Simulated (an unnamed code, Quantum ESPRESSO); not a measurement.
# 1T-TiO2, 2 layers, AB stacking in a field-effect set-up, part 2 of 9

How rigid are the bands of 1T-TiO2, 2 layers, AB stacking under field-effect doping?

Quantum ESPRESSO 7.5; plane-wave DFT, PBE, GBRV ultrasoft pseudopotentials; geometry by the unnamed code with PAW datasets.

So far: Set-up; Relaxation with the unnamed code.

### 3. Self-consistent run: neutral sheet, no gate

The neutral sheet is the reference for densities and bands.

Level of this step: plane-wave DFT, PBE, GBRV ultrasoft pseudopotentials (Quantum ESPRESSO 7.5).

g0.in reads:

```
&control
  prefix = 'g0'
  outdir = './out'
  pseudo_dir = './pseudo'
  calculation = 'scf'
  tprnfor = .true.
  tefield = .true.
  dipfield = .true.
/
&system
  ibrav = 0
  nat = 6
  ntyp = 2
  ecutwfc = 40
  ecutrho = 200
  occupations = 'smearing'
  smearing = 'fd'
  degauss = 0.004
  edir = 3
  emaxpos = 0.179911
  eopreg = 0.01
  eamp = 0.0
  nbnd = 30
/
&electrons
  conv_thr = 1e-07
  mixing_beta = 0.4
  electron_maxstep = 120
  mixing_mode = 'local-TF'
/
ATOMIC_SPECIES
  O   15.9990  o_pbe_v1.2.uspp.F.UPF
  Ti  47.8670  ti_pbe_v1.4.uspp.F.UPF
CELL_PARAMETERS angstrom
  2.97899948869649 -0.00000000000000 -0.00000000000000
  -1.48949974434824 2.57988923507201 0.00000000000000
  -0.00000000000000 0.00000000000000 30.22238424610000
ATOMIC_POSITIONS crystal
  O   0.666666666667 0.333333333333 0.393906882657
  Ti  0.000000000000 0.000000000000 0.425961922492
  O   0.333333333333 0.666666666667 0.457777996127
  O   -0.000000000000 0.000000000000 0.542222005052
  Ti  0.333333333333 0.666666666667 0.574038074779
  O   0.666666666667 0.333333333333 0.606093118894
K_POINTS automatic
  12 12 1 0 0 0
```

On the command line:

```sh
$ OMP_NUM_THREADS=1 mpirun -n 4 pw.x -nk 4 -in g0.in > g0.out
```

The program printed:

```text
Program PWSCF v.7.5 starts
[citation notice left out]

     Parallel version (MPI & OpenMP), running on       4 processor cores
     Number of MPI processes:                 4
     Threads/MPI process:                     1

     MPI processes distributed on     1 nodes
[...]
Current dimensions of program PWSCF are:
     Max number of different atomic species (ntypx) = 10
     Max number of k-points (npk) =  40000
     Max angular momentum in pseudopotentials (lmaxx) =  4
     Presently no symmetry can be used with electric field

     K-points division:     npool     =       4
     Subspace diagonalization in iterative solution of the eigenvalue problem:
     a serial algorithm will be used

     G-vector sticks info
     --------------------
     sticks:   dense  smooth     PW     G-vecs:    dense   smooth      PW
     Sum         433     349    121                74813    53593   11007

     Using Slab Decomposition

     bravais-lattice index     =            0
     lattice parameter (alat)  =       5.6295  a.u.
     unit-cell volume          =    1567.4612 (a.u.)^3
     number of atoms/cell      =            6
     number of atomic types    =            2
     number of electrons       =        48.00
     number of Kohn-Sham states=           30
     kinetic-energy cutoff     =      40.0000  Ry
     charge density cutoff     =     200.0000  Ry
     scf convergence threshold =      1.0E-07
     mixing beta               =       0.4000
     number of iterations used =            8  local-TF  mixing
     Exchange-correlation=  SLA  PW   PBX  PBC
                           (   1   4   3   4   0   0   0)

     celldm(1)=   5.629493  celldm(2)=   0.000000  celldm(3)=   0.000000
     celldm(4)=   0.000000  celldm(5)=   0.000000  celldm(6)=   0.000000

     crystal axes: (cart. coord. in units of alat)
               a(1) = (   1.000000  -0.000000  -0.000000 )
               a(2) = (  -0.500000   0.866025   0.000000 )
               a(3) = (  -0.000000   0.000000  10.145146 )

     reciprocal axes: (cart. coord. in units 2 pi/alat)
               b(1) = (  1.000000  0.577350  0.000000 )
               b(2) = (  0.000000  1.154701  0.000000 )
               b(3) = (  0.000000  0.000000  0.098569 )

     PseudoPot. # 1 for O  read from file:
     ./pseudo/o_pbe_v1.2.uspp.F.UPF
     Pseudo is Ultrasoft + core correction, Zval =  6.0
     Generated by new atomic code, or converted to UPF format
     Using radial grid of  737 points,  5 beta functions with:
                l(1) =   0
                l(2) =   0
                l(3) =   1
                l(4) =   1
                l(5) =   2
     Q(r) pseudized with  8 coefficients,  rinner =    0.900   0.900   0.900
                                                       0.900   0.900

     PseudoPot. # 2 for Ti read from file:
     ./pseudo/ti_pbe_v1.4.uspp.F.UPF
     Pseudo is Ultrasoft + core correction, Zval = 12.0
     Generated by new atomic code, or converted to UPF format
     Using radial grid of  851 points,  6 beta functions with:
                l(1) =   0
                l(2) =   0
                l(3) =   1
                l(4) =   1
                l(5) =   2
                l(6) =   2
     Q(r) pseudized with  6 coefficients,  rinner =    1.000   1.000   1.000
                                                       1.000   1.000

     atomic species   valence    mass     pseudopotential
     O                 6.00    15.99900     O ( 1.00)
     Ti               12.00    47.86700     Ti( 1.00)

     No symmetry found

   Cartesian axes

     site n.     atom                  positions (alat units)
         1        O      tau(   1) = (   0.5000000   0.2886751   3.9962428  )
         2        Ti     tau(   2) = (   0.0000000   0.0000000   4.3214458  )
         3        O      tau(   3) = (  -0.0000000   0.5773503   4.6442245  )
         4        O      tau(   4) = (  -0.0000000   0.0000000   5.5009213  )
         5        Ti     tau(   5) = (  -0.0000000   0.5773503   5.8237000  )
         6        O      tau(   6) = (   0.5000000   0.2886751   6.1489031  )

     number of k points=    74  Fermi-Dirac smearing, width (Ry)=  0.0040
                       cart. coord. in units 2pi/alat
        k(    1) = (   0.0000000   0.0000000   0.0000000), wk =   0.0138889
        k(    2) = (   0.0000000   0.0962250   0.0000000), wk =   0.0277778
        k(    3) = (   0.0000000   0.1924501   0.0000000), wk =   0.0277778
        k(    4) = (   0.0000000   0.2886751   0.0000000), wk =   0.0277778
        k(    5) = (   0.0000000   0.3849002   0.0000000), wk =   0.0277778
        k(    6) = (   0.0000000   0.4811252   0.0000000), wk =   0.0277778
        k(    7) = (   0.0000000  -0.5773503   0.0000000), wk =   0.0138889
        k(    8) = (   0.0833333   0.0481125   0.0000000), wk =   0.0277778
        k(    9) = (   0.0833333   0.1443376   0.0000000), wk =   0.0277778
        k(   10) = (   0.0833333   0.2405626   0.0000000), wk =   0.0277778
[...]
k(   74) = (  -0.5000000  -0.8660254   0.0000000), wk =   0.0138889

     Dense  grid:    74813 G-vectors     FFT dimensions: (  25,  25, 270)

     Smooth grid:    53593 G-vectors     FFT dimensions: (  24,  24, 240)

     Check: negative core charge=   -0.000002

     Initial potential from superposition of free atoms

     starting charge      45.9999, renormalised to      48.0000

     negative rho (up, down):  8.329E-03 0.000E+00

     Adding external electric field

     Computed dipole along edir(3) :
        Dipole               -0.0000 Ry au,         -0.0000 Debye
        Dipole field         -0.0000 Ry au,

        Potential amp.        0.0000 Ry
        Total length         56.5409 bohr

     Starting wfcs are   36 randomized atomic wfcs

     Self-consistent Calculation

     iteration #  1     ecut=    40.00 Ry     beta= 0.40
     Davidson diagonalization with overlap
     ethr =  1.00E-02,  avg # of iterations =  2.0

     negative rho (up, down):  7.858E-03 0.000E+00

     Adding external electric field

     Computed dipole along edir(3) :
        Dipole               -0.0094 Ry au,         -0.0239 Debye
        Dipole field         -0.0001 Ry au,

        Potential amp.        0.0085 Ry
        Total length         56.5409 bohr

[...]
Dipole               -0.0176 Ry au,         -0.0448 Debye
[...]
total energy              =    -368.39859760 Ry
     estimated scf accuracy    <       0.00005812 Ry

     iteration # 14     ecut=    40.00 Ry     beta= 0.40
[...]
negative rho (up, down):  8.052E-03 0.000E+00

[...]
Dipole               -0.0137 Ry au,         -0.0348 Debye
[...]
total energy              =    -368.39859762 Ry
     estimated scf accuracy    <       0.00002110 Ry

[...]
iteration # 17     ecut=    40.00 Ry     beta= 0.40
[...]
negative rho (up, down):  8.414E-03 0.000E+00

[...]
Dipole               -0.0086 Ry au,         -0.0218 Debye
[...]
total energy              =    -368.39859325 Ry
     estimated scf accuracy    <       0.00000838 Ry

     iteration # 18     ecut=    40.00 Ry     beta= 0.40
[...]
negative rho (up, down):  8.551E-03 0.000E+00

[...]
Dipole               -0.0041 Ry au,         -0.0104 Debye
[...]
total energy              =    -368.39859130 Ry
     estimated scf accuracy    <       0.00000702 Ry

     iteration # 19     ecut=    40.00 Ry     beta= 0.40
[...]
negative rho (up, down):  8.597E-03 0.000E+00

[...]
Dipole               -0.0028 Ry au,         -0.0072 Debye
[...]
total energy              =    -368.39858996 Ry
     estimated scf accuracy    <       0.00000689 Ry

     iteration # 20     ecut=    40.00 Ry     beta= 0.40
[...]
negative rho (up, down):  8.608E-03 0.000E+00

[...]
Dipole               -0.0031 Ry au,         -0.0078 Debye
[...]
total energy              =    -368.39859001 Ry
     estimated scf accuracy    <       0.00000234 Ry

     iteration # 21     ecut=    40.00 Ry     beta= 0.40
[...]
negative rho (up, down):  8.552E-03 0.000E+00

[...]
Dipole               -0.0010 Ry au,         -0.0025 Debye
[...]
total energy              =    -368.39858978 Ry
     estimated scf accuracy    <       0.00000118 Ry

     iteration # 22     ecut=    40.00 Ry     beta= 0.40
[...]
negative rho (up, down):  8.525E-03 0.000E+00

[...]
Dipole                0.0000 Ry au,          0.0000 Debye
[...]
total energy              =    -368.39858969 Ry
     estimated scf accuracy    <       0.00000047 Ry

     iteration # 23     ecut=    40.00 Ry     beta= 0.40
[...]
negative rho (up, down):  8.527E-03 0.000E+00

[...]
Dipole                0.0000 Ry au,          0.0000 Debye
[...]
total energy              =    -368.39858971 Ry
     estimated scf accuracy    <       0.00000015 Ry

     iteration # 24     ecut=    40.00 Ry     beta= 0.40
[...]
negative rho (up, down):  8.543E-03 0.000E+00

[...]
Dipole               -0.0002 Ry au,         -0.0004 Debye
[...]
End of self-consistent calculation

          k = 0.0000 0.0000 0.0000 (  6715 PWs)   bands (ev):

   -60.1146 -60.1119 -36.3930 -36.3897 -36.1037 -36.1037 -36.1010 -36.1010
   -21.2900 -21.1906 -19.5081 -19.3773  -7.8207  -7.4740  -7.4740  -7.4520
    -7.4520  -7.2378  -4.8207  -4.0564  -4.0305  -4.0305  -3.9869  -3.9869
    -1.0903  -1.0903  -1.0825  -1.0825   0.5882   0.6743

          k = 0.0000 0.0962 0.0000 (  6705 PWs)   bands (ev):

   -60.1096 -60.1069 -36.3841 -36.3809 -36.1460 -36.1433 -36.1116 -36.1089
   -21.1967 -21.0985 -19.5521 -19.4282  -7.7596  -7.5111  -7.4850  -7.4032
    -7.3782  -7.1264  -4.6618  -4.3775  -4.3384  -4.1896  -4.1390  -3.9408
    -0.9916  -0.9785  -0.9249  -0.9110   0.5636   0.6447

          k = 0.0000 0.1925 0.0000 (  6720 PWs)   bands (ev):

   -60.0959 -60.0932 -36.3604 -36.3573 -36.2592 -36.2564 -36.1331 -36.1303
   -20.9430 -20.8489 -19.6670 -19.5616  -7.7574  -7.5345  -7.3194  -7.2123
    -7.1792  -6.8823  -5.2290  -5.1187  -4.5344  -4.4732  -4.2055  -3.7752
    -0.8412  -0.7864  -0.5637  -0.5461   0.4752   0.5493

          k = 0.0000 0.2887 0.0000 (  6718 PWs)   bands (ev):

   -60.0772 -60.0745 -36.4150 -36.4122 -36.3228 -36.3198 -36.1622 -36.1595
   -20.6113 -20.5254 -19.7977 -19.7170  -7.7997  -7.5182  -6.9763  -6.9674
    -6.9227  -6.7176  -5.9982  -5.7075  -4.8630  -4.7940  -3.9576  -3.7655
    -0.7513  -0.6424  -0.2346  -0.2168   0.3162   0.3911

          k = 0.0000 0.3849 0.0000 (  6668 PWs)   bands (ev):

   -60.0584 -60.0557 -36.5619 -36.5592 -36.2897 -36.2869 -36.1912 -36.1885
   -20.3703 -20.3009 -19.8193 -19.7617  -7.9348  -7.7005  -6.9170  -6.7683
    -6.7202  -6.7111  -6.0898  -5.5738  -5.0501  -4.9749  -4.0960  -3.9815
    -0.7593  -0.5970  -0.0633  -0.0493   0.1451   0.2056

          k = 0.0000 0.4811 0.0000 (  6718 PWs)   bands (ev):

   -60.0446 -60.0418 -36.6679 -36.6651 -36.2647 -36.2619 -36.2123 -36.2096
   -20.3424 -20.2961 -19.6692 -19.6288  -8.2712  -8.0706  -6.7310  -6.6774
    -6.6114  -6.5052  -5.7795  -5.3312  -5.0837  -5.0022  -4.4510  -4.2640
    -0.8695  -0.6717  -0.0287  -0.0220   0.0528   0.0817

[...]
the Fermi energy is    -2.4071 ev

!    total energy              =    -368.39858964 Ry
     estimated scf accuracy    <       0.00000009 Ry
     smearing contrib. (-TS)   =      -0.00000000 Ry
     internal energy E=F+TS    =    -368.39858964 Ry

     The total energy is F=E-TS. E is the sum of the following terms:
     one-electron contribution =   -5490.96685613 Ry
     hartree contribution      =    2747.37313693 Ry
     xc contribution           =     -65.24475714 Ry
     ewald contribution        =    2440.43988670 Ry
     electric field correction =       0.00000000 Ry

     convergence has been achieved in  24 iterations

     negative rho (up, down):  8.543E-03 0.000E+00

     Forces acting on atoms (cartesian axes, Ry/au):

     atom    1 type  1   force =     0.00000002   -0.00000006   -0.00235422
     atom    2 type  2   force =    -0.00000009   -0.00000000   -0.00432184
     atom    3 type  1   force =     0.00000006    0.00000010    0.00029420
     atom    4 type  1   force =    -0.00000004   -0.00000002   -0.00038282
     atom    5 type  2   force =     0.00000000   -0.00000007    0.00433781
     atom    6 type  1   force =     0.00000004    0.00000006    0.00242686

     Total force =     0.007011     Total SCF correction =     0.000535

[...]
=------------------------------------------------------------------------------=
   JOB DONE.
=------------------------------------------------------------------------------=
```

This step gave:

| Quantity | Value |
| --- | --- |
| free energy | -5012.3182 eV |
| Fermi energy | -2.407 eV |
| dipole along the normal | -8.33e-5 e·Å |
| valence top, on the run's zero | -3.713 eV |
| conduction bottom, on the run's zero | -1.090 eV |
| gap by band count | 2.623 eV |

The run needed 24 iterations to bring the estimated error under 1e-07 Ry.

### 4. Valence density

The density shows how far the electrons spill into the vacuum.

g0.rho.in reads:

```
&inputpp
  prefix = 'g0'
  outdir = './out'
  filplot = 'g0.rho.dat'
  plot_num = 0
/
```

On the command line:

```sh
$ OMP_NUM_THREADS=1 mpirun -n 4 pp.x -in g0.rho.in > g0.rho.out
```

The program printed:

```text
[banner, memory and clock lines left out]
Program POST-PROC v.7.5 starts

          URL

     ./out/g0.save/

     IMPORTANT: XC functional enforced from input :
     Exchange-correlation= PBE
                           (   1   4   3   4   0   0   0)
     Any further DFT definition will be discarded
     Please, verify this is what you really want

     Check: negative core charge=   -0.000002

     negative rho (up, down):  8.543E-03 0.000E+00

     Adding external electric field

     Computed dipole along edir(3) :
        Dipole               -0.0002 Ry au,         -0.0004 Debye
        Dipole field         -0.0000 Ry au,

        Potential amp.        0.0002 Ry
        Total length         56.5409 bohr

     Calling punch_plot, plot_num =   0
     Writing data to file  g0.rho.dat
     Message from routine chdens:
     namelist plot not found or invalid, exiting
```

This step gave:

| Property | Result |
| --- | --- |
| electrons by integration | 48.00 e |

Mean over planes. The valence density, planar mean by z:

z (Å), valence density, planar mean (e/Å³) and a bar:
```
        9       0.00 
       10       0.00 
       11       0.08 ##
       12       0.98 #####################
       13       1.43 ##############################
       14       0.86 ##################
       15       0.04 #
       16       0.53 ###########
       17       1.26 ##########################
       18       0.93 ####################
       19       0.19 ####
       20       0.00 
       21       0.00
```

Valence density in the ca plane at fractional y = 0.000, with atoms of Ti and O within 0.2 Å of it. It is the smooth field of the valence electrons, not physical close to the nuclei.

Ten steps, logarithmic in the rise over the least value, from '0' (0.0 e/Å³) to '9' (7.4 e/Å³), each cell a mean:
```
00000000000000000001259997310125898532110000
00000000000000000001246774321113665432221000
00000000000000000012344444331012333444432000
00000000000000000013443334432101123455442100
00000000000000000012443334432001233444432100
00000000000000000012335654321013454333321000
00000000000000000001258986211125787432111000
00000000000000000000269897310136998532100000
```
Columns run along c (16.0 Å, from fractional 0.15 to 0.67 of the cell), rows up along a (3.0 Å). Atoms in or near the plane, at fractional coordinates: Ti at (0.43, 0.00), O at (0.54, 0.00).

### 5. Potential by pp.x

The neutral sheet's potential is written as the reference.

g0.pot.in reads:

```
&inputpp
  prefix = 'g0'
  outdir = './out'
  filplot = 'g0.pot.dat'
  plot_num = 11
/
```

On the command line:

```sh
$ OMP_NUM_THREADS=1 mpirun -n 4 pp.x -in g0.pot.in > g0.pot.out
```

(Part 2 of 9 ends here.)

[Logs are printed without paths, hosts, clocks, repeated set-up lines and the standing remarks that a program may print on its own settings, such as how far it seeks lower states.]

[Hosts, paths, dates, database ids (printed as entryN), source tags and the programs' standing remarks are cut or masked in the printed files.]

[Maps of the electrostatic potential energy from the unnamed code leave out the sawtooth potential of an applied field or a dipole correction, so their vacuum need not be flat; planar profiles and work functions include it.]
